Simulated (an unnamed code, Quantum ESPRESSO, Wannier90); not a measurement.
# straight Li chain, spacing 2.74 Å: Wannier functions and conductance, part 6 of 6

How many channels does the wire offer, and does a small Wannier basis get them right? The wire: straight Li chain, spacing 2.74 Å.

Quantum ESPRESSO 7.5 and Wannier90 3.1.0; plane-wave DFT, PBE, PseudoDojo norm-conserving pseudopotentials; cross-check by the unnamed code with PAW datasets.

So far. Step 6 (Wannier functions and transport, with num_wann = 1): The frozen window can't hold more states than there are functions: narrow it or add projections. Step 9 (Wannier functions and transport): Bands and channels are those of the Wannier model: bands that were not projected, and all outside the frozen window, are missing or only approximate.

## 13. The same in the unnamed code

A second code with its own PAW datasets, on the same atoms.

Level of this step: plane-wave DFT, PBE, unnamed-code PAW (unnamed code).

System of this step: straight Li chain, spacing 2.74 Å, 2 periods. The cell holds 2 atoms: 2 Li. Its edges and angles: a = 8.000 Å, b = 8.000 Å, c = 5.487 Å, α = 90.0°, β = 90.0°, γ = 90.0°. Vacuum lies along a and b. The structure's axis is c.

File input.yaml:

```yaml
crystal:
  lattice:
    - [8.0, 0.0, 0.0]
    - [0.0, 8.0, 0.0]
    - [0.0, 0.0, 5.487]
  atoms:
    - { symbol: Li, position: [0.0, 0.0, 0.0] }
    - { symbol: Li, position: [0.0, 0.0, 0.5] }
kpoints:
  mp_grid: { grid: [1, 1, 14] }
hamiltonian:
  xc: pbe
scf:
  occupations: { method: fermi_dirac, width: 0.05 }
  convergence: { dr2_threshold: 1.0e-08 }
output:
  transmission:
    leads: [[0, 0]]
    e_range: [-4.0, 2.0]
    de: 0.05
    kmesh: [1, 1]
    reduced_basis: true
```

On the command line:

```sh
$ dft run input.yaml --threads 4 --pin off --max-ram 12288MiB --backend cpu --events-out ev --progress --plain --runs-dir out
```

Numbers of over 12 decimals in the logs are rounded to 6 here.

The program printed:

```text
Engine: dft, x86_64-unknown-linux-gnu
Pseudopotentials: kind: paw
Pseudopotential: Li, paw, valence charge 3, recommended cutoff 420 eV (normal), Li.paw
Functional definition: PBE
  parameter kappa = 0.804
  parameter beta = 0.066725
  exchange = pbe_x(kappa = kappa, mu = beta*pi^2/3)
  correlation = pbe_c(beta = beta)
Crystal: 2 atoms, lattice volume = 351.168 Å³
Basis set: ecut = 420 eV, 6883 PW (Γ)
Bands: 7, of which v1, the nominal top of the filled ones, is band 3 counted from 1 (2 counted from 0)
Symmetry: 32 space group operations
Space group: P4/mmm (ITA 123), of the structure as read, at distance tolerance 7.1e-5 Å
k-points: 8 of 14
Non-local potential: Li, projectors of the file, l = 0: 3, l = 1: 2, l = 2: 1
PAW form: soft (Blöchl's): semilocal exchange-correlation on the pseudo side does not see the compensation charge
PAW one-centre angular grid: Li, 110 points (default); XC on 64 Gauss nodes
Initial density: superposition of atomic densities (neutral atoms: chi_scale 0, normalization atom), corrected by the library's trained network
Initial wavefunctions: pseudopotential atomic-orbital guess
Functional: x = pbe(κ = 0.804, μ = 0.219515), c = pbe(β = 0.066725)
SCF iter   1: F=—  HF=-407.318180 eV  |F-HF|=—  |Δ(HF+E_count)|=         —  Δρ=4.36e-4  dr2=3.63e-3  ethr=1.77e-3  ⟨swp⟩=5.6  Hψ=452  notcnv=0
preconditioner: auto → LDOS  [metal: Δε(μ)=0.248 eV  Ē_g=2.522 eV  σ=0.050 eV  W_gap=0.50  n_scr=10 (ndim 8)  ℏωp=2.8 eV  f_vac=0.488  D(μ)=1.53/eV (n_scr^D=4)  β→1.0]
SCF iter   2: F=—  HF=-407.318672 eV  |F-HF|=—  |Δ(HF+E_count)|=   4.93e-4  Δρ=1.42e-4  dr2=2.48e-4  ethr=6.04e-5  ⟨swp⟩=2.1  Hψ=161  notcnv=0
SCF iter   3: F=—  HF=-407.318775 eV  |F-HF|=—  |Δ(HF+E_count)|=   1.02e-4  Δρ=4.45e-5  dr2=2.22e-5  ethr=4.13e-6  ⟨swp⟩=2.0  Hψ=85  notcnv=0
SCF iter   4: F=—  HF=-407.318782 eV  |F-HF|=—  |Δ(HF+E_count)|=   7.35e-6  Δρ=6.51e-6  dr2=2.23e-7  ethr=3.70e-7  ⟨swp⟩=2.0  Hψ=65  notcnv=0
SCF iter   5: F=—  HF=-407.318783 eV  |F-HF|=—  |Δ(HF+E_count)|=   1.06e-6  Δρ=1.22e-6  dr2=2.41e-8  ethr=3.71e-9  ⟨swp⟩=2.5  Hψ=79  notcnv=0
SCF iter   6: F=-407.318783 eV  HF=-407.318783 eV  |F-HF|=1.23e-9  |Δ(HF+E_count)|=   4.57e-8  Δρ=2.57e-7  dr2=1.95e-10  ethr=1.67e-10  ⟨swp⟩=3.5  Hψ=202  notcnv=0
SCF 1 converged in 6 iterations: F = -407.318783 eV  dr2 = 1.95e-10
  greatest PAW one-centre occupation: 1.000 electrons in one spin orbital (limit 2), on the Li atom at site 1 (counted from 0), in its partial waves of l = 0
transmission: 7 of 42 steps passed
transmission: 14 of 42 steps passed
[...]
transmission: 42 of 42 steps passed
SCF converged after 6 iterations
Free energy (F): -407.318783 eV
Harris-Foulkes:  -407.318783 eV  (|F-HF|=1.23e-9)
Internal energy: -407.307329 eV  (E = F + TS)
E sigma→0 (E₀):  -407.313056 eV
Entropy (-TS):   -0.011455 eV (-5.727 meV/atom)
Fermi energy:    -2.801267 eV
--- Per-component energies (eV) ---
  E_band       = -209.369273
  E_kinetic    = 39.843651
  E_local      = -439.888012  (includes V_loc(G=0)·N_el)
  E_nonlocal   = -66.451267
  E_hartree    = 152.249960
  E_xc         = -17.470464
  E_vxc        = -22.388278  (∫ρ·V_xc dr)
  E_paw        = -41.933621  (= ΣΔE_a)
  E_vpaw       = -24.985223  (= ΣTr[D̂ρ^β])
  E_aug_tail   = 0.000026  (compensation charges beyond the density's cutoff)
  E_ewald      = -33.657602
  E_smearing   = -0.011455  (= −TS)
  E_closure    = -0.000000  (closes the sum)
  Σ components = -407.318783   (vs F -407.318783, Δ=0.00e0)
--- Band table (eV; the first three rows and the last of 8) ---
  k-point 0: bands = ["-50.6645", "-50.6456", "-3.6752", "-1.3187", "-1.3098", "-1.3098", "0.2726"]
  k-point 1: bands = ["-50.6642", "-50.6458", "-3.6565", "-1.3773", "-1.2846", "-1.2846", "0.2942"]
  k-point 2: bands = ["-50.6635", "-50.6465", "-3.6006", "-1.5371", "-1.2092", "-1.2092", "0.3588"]
  k-point 7: bands = ["-50.6550", "-50.6550", "-2.8021", "-2.8021", "-0.0807", "-0.0807", "-0.0807"]
--- Transmission ---
  basis      : 561 plane waves across, 7 finite elements along
  points     : 1, standing for a mesh of 1 x 1
  energies   : 121 from -4.000000 to 2.000000 eV about the Fermi level, 0.050000 eV apart; the leads are filled to 0.000000 eV, and channels, transmission and decay are at 0.000000 eV
  crystal 0  : Li2, at the sites [0, 0], period 5.4870 Å: whole cells are its period
    offset         : up to 0.0000 Å between an atom of the period and one for which it stands
    channels       : 1.000000e0 a spin
    conductance    : none, the energies end too early or step too widely for 300 K: set another output.transmission.e_range or a lower de, or, where they end at an eighth of basis.ecutwfc, a higher one
```

Elapsed: 9.3 s, on 4 threads of Intel Xeon Platinum 8488C (Sapphire Rapids), shared host; peak memory 0.51 GiB.

Read from the output:

- free energy: -407.3188 eV
- energy at zero smearing: -407.3131 eV
- smearing term TS: 0.01145 eV
- Fermi energy: -2.801 eV
- symmetry operations: 32
- lead channels at the Fermi level, one spin: 1

Per spin. The open channels by energy, zero at the Fermi level:

```csv
energy (eV),open channels
-1.0000,0
-0.7500,1
-0.5000,1
-0.2500,1
0.0000,1
0.2500,1
0.5000,1
0.7500,1
1.0000,1
1.2500,1
1.5000,2
1.7500,2
2.0000,2
```

## 14. Worked from the printed numbers

1 channel × 77.48 µS = 77 µS, a two-terminal resistance of 12.906/1 = 12.91 kΩ whatever the wire's length, as long as nothing scatters.

## 15. Summary of results

```
open channels at the Fermi level, per spin : 1
total spread                               : 9.88 Å²
gauge-invariant spread                     : 6.59 Å²
largest band misfit in the frozen window   : 0.00267 eV
channels at the Fermi level by unnamed     : 1
```

The wire offers 1 channel per spin at the Fermi level. Between -4 and 1.5 eV the channel count from Wannier functions equals that from the unnamed code's layer matching at 100 % of the energies; outside the frozen window the Wannier bands are not held to the plane-wave ones. Each plane-wave level in the frozen window has a Wannier level within 0.01 eV; this test doesn't see extra bands that a model may add. The wire is perfect, so the conductance only counts bands: each channel, with its partner of the other spin, carries G₀ = 2e²/h. It was run without spin polarisation, which was not tested.

[Logs are printed without paths, hosts, clocks, repeated set-up lines and the standing remarks that a program may print on its own settings, such as how far it seeks lower states.]

[Hosts, paths, dates, database ids (printed as entryN), source tags and the programs' standing remarks are cut or masked in the printed files.]

[Maps of the electrostatic potential energy from the unnamed code leave out the sawtooth potential of an applied field or a dipole correction, so their vacuum need not be flat; planar profiles and work functions include it.]
